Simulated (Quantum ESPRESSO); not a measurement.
# SrLi: vibrational entropy S against temperature, fitted and tested on a withheld row

The structure was built from a prototype and need not be the compound's stable phase.

System: SrLi, 1 Li and 1 Sr in the cell, space group Pm-3m. Cell as run: a = 4.106, b = 4.106, c = 4.106 Å, angles 90.0, 90.0, 90.0°, 2 atoms. From the study “SrLi (Pm-3m): from the cell to the phonon bands”.

Method: DFT LDA, scalar-relativistic, plane waves, PseudoDojo norm-conserving pseudopotentials (Quantum ESPRESSO 7.5). Settings shared by all rows: cutoff 66 Ry, 8×8×8 k-mesh, Methfessel-Paxton occupations, smearing width 0.02 Ry, 2×2×2 q-mesh, acoustic sum rule “simple”, DOS mesh 11×11×11. These are harmonic frequencies at zero temperature: anharmonic shifts and linewidths and thermal expansion are left out. The runs are without spin polarisation, although the cell has an odd electron count or an open d or f shell, so a magnetic state was not tested. The relaxation ran at 66 Ry, under the 74 Ry recommended for these files; the stress of so short a basis can leave the cell about one per cent too small. The q mesh stands for a supercell only 8.2 Å across, so branches between the solved wavevectors are rough.

Harmonic thermodynamic functions per atom, summed over the density of states scaled to three modes an atom; melting is ignored.

Results; the value marked ? is withheld:

```
temperature (K)  vibrational entropy S (J/mol-atom/K)
              0                                  0.00
             50                                  7.04
            100                                 16.64
            200                                 30.72
            300                                 40.13
            400                                 47.05
            500                                 52.49
            600                                 56.97
            700                                     ?
            800                                 64.08
            900                                 67.00
           1000                                 69.62
```

Q: What vibrational entropy S should the row at temperature = 700 K hold? Fit a suitable law to the other rows.

**Law.** At high temperature the harmonic entropy is S = 3R [ln(T/θ₀) + 1] + b/T², with kθ₀ the geometric mean of ħω, so S − 3R ln T is a straight line in 1/T² (3R = 24.943 J/(mol K), T in K). Only rows from 300 K up are used. In symbols, S − 3R ln T = c0 + c1 (10⁴/T²), with vibrational entropy S in J/mol-atom/K.

**Fit.** Least squares on 7 rows: the means are 0.0399084 for 10⁴/T² and -102.524 for S − 3R ln T; the sums about the means are Sxx = 0.00797109 and Sxy = 0.0430323. So c1 = Sxy/Sxx = 5.3985 and c0 = -102.524 − c1 × 0.0399084 = -102.74.

```
temperature (K)    10⁴/T²  S − 3R ln T  computed     fit  computed − fit
            300   0.11111    -102.1417     40.13  40.132          -0.002
            400    0.0625    -102.3975     47.05  47.045           0.005
            500      0.04    -102.5235     52.49  52.489           0.001
            600  0.027778    -102.5912     56.97  56.971          -0.001
            800  0.015625    -102.6569     64.08  64.081          -0.001
            900  0.012346    -102.6749     67.00  67.002          -0.002
           1000      0.01    -102.6829     69.62  69.617           0.003
```

The intercept is 3R (1 − ln θ₀), so θ₀ = exp(1 − c0/3R) = 167 K, or 116 cm⁻¹.

**Prediction.** At temperature = 700 K, 10⁴/T² = 0.020408, the fit gives S − 3R ln T = -102.6298, so the law predicts 60.776 J/mol-atom/K. The computed value is 60.78 J/mol-atom/K, within one unit of its last digit of the prediction. The row lies between fitted rows, so this is an interpolation.

Measured cost of this study's runs, whether or not they are used above (LDA, SrLi, 2 atoms, k-mesh 8×8×8, cutoff 66 Ry), on shared hosts:

| program | run | q-mesh | hardware | wall time |
| --- | --- | --- | --- | --- |
| Quantum ESPRESSO's pw.x | SCF | – | 4 MPI ranks of Arm Neoverse V2 | 6.4 s |
| Quantum ESPRESSO's ph.x | phonons by linear response | 2×2×2 | 4 MPI ranks of Arm Neoverse V2 | 8.7 min |
| Quantum ESPRESSO's matdyn.x | phonon density of states | 2×2×2 | 1 thread of Arm Neoverse V2 | 2.6 s |

Each time is that of one step. Some steps read the files of earlier runs, which need not all be listed here.

[Host names and launcher messages were left out of these logs when they were recorded.]

[Logs are printed without paths, hosts, clocks, repeated set-up lines and the standing remarks that a program may print on its own settings, such as how far it seeks lower states.]

[Hosts, paths, dates, database ids (printed as entryN), source tags and the programs' standing remarks are cut or masked in the printed files.]
